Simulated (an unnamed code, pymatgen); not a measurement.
## Li2Re: diffraction from a script

Aim: the powder lines of Li2Re, from the structure by a short script. A made-up structure: cell and coordinates come from a PBE relaxation of a made-up starting structure.

Library: pymatgen 2026.9.24; kinematic powder neutron diffraction, constant wavelength, bound coherent scattering lengths of natural elements, Lorentz factor 1/(sin² θ cos θ), nuclear scattering alone.

## Run 1: neutrons of λ = 1.622 Å

run.py:

```python
from pymatgen.analysis.diffraction.neutron import NDCalculator
from pymatgen.core import Lattice, Structure

s = Structure.from_spacegroup(
    "P6/mmm", Lattice.hexagonal(4.79143, 2.3941),
    ["Re", "Li"],
    [[0, 0, 0.5],
     [2/3, 1/3, 0.5]], tol=1e-3)
print(s.composition.formula, "|", len(s), "sites | density %.3f g/cm^3" % s.density)
calc = NDCalculator(wavelength=1.622)
pat = calc.get_pattern(s, two_theta_range=(5, 90))
print("two_theta,d_spacing,intensity,reflections")
for tt, d, i, hkls in zip(pat.x, pat.d_hkls, pat.y, pat.hkls):
    if i < 0.1:
        continue
    print(f"{tt:.3f},{d:.4f},{i:.2f}," + " ".join("(" + " ".join(map(str, h["hkl"])) + ")x%d" % h["multiplicity"] for h in hkls))
```

```console
$ python run.py
```

```text
Li2 Re1 | 3 sites | density 6.980 g/cm^3
two_theta,d_spacing,intensity,reflections
22.541,4.1495,100.00,(1 0 -1 0)x6
39.574,2.3957,8.22,(2 -1 -1 0)x6
39.601,2.3941,2.74,(0 0 0 1)x2
46.020,2.0748,26.64,(2 0 -2 0)x6
46.044,2.0737,53.23,(1 0 -1 1)x12
57.228,1.6935,8.81,(2 -1 -1 1)x12
62.276,1.5684,32.74,(3 -1 -2 0)x12
62.296,1.5679,32.72,(2 0 -2 1)x12
71.795,1.3832,3.18,(3 0 -3 0)x6
76.366,1.3119,49.89,(3 -1 -2 1)x24
85.226,1.1979,2.63,(4 -2 -2 0)x6
85.244,1.1977,5.26,(3 0 -3 1)x12
85.297,1.1970,0.88,(0 0 0 2)x2
89.609,1.1509,21.27,(4 -1 -3 0)x12
89.680,1.1501,21.25,(1 0 -1 2)x12
```

Run time: 1.4 s on 4 threads of Arm Neoverse V1, with other jobs on the host, peak memory 0.16 GiB.

15 lines are printed; the strongest is 100 at 22.54° (d = 4.149 Å).

**Reading.** The cell of run 1 is hexagonal, P6/mmm. In the true structure no condition holds for general hkl: the lattice is primitive. The space group sets no further condition on zones or rows. Absences alone leave P3, P-3, P312, P321, P3m1, P31m, P-31m, P-3m1, P6, P-6, P6/m, P622, P6mm, P-6m2, P-62m and P6/mmm; intensities must choose among them. pymatgen writes hexagonal indices with four numbers and prints one member of each family of equal d, which need not be the member that the centring allows; its multiplicities count absent members too.

[Logs are printed without paths, hosts, clocks, repeated set-up lines and the standing remarks that a program may print on its own settings, such as how far it seeks lower states.]

[A formula made up here can match a known compound.]
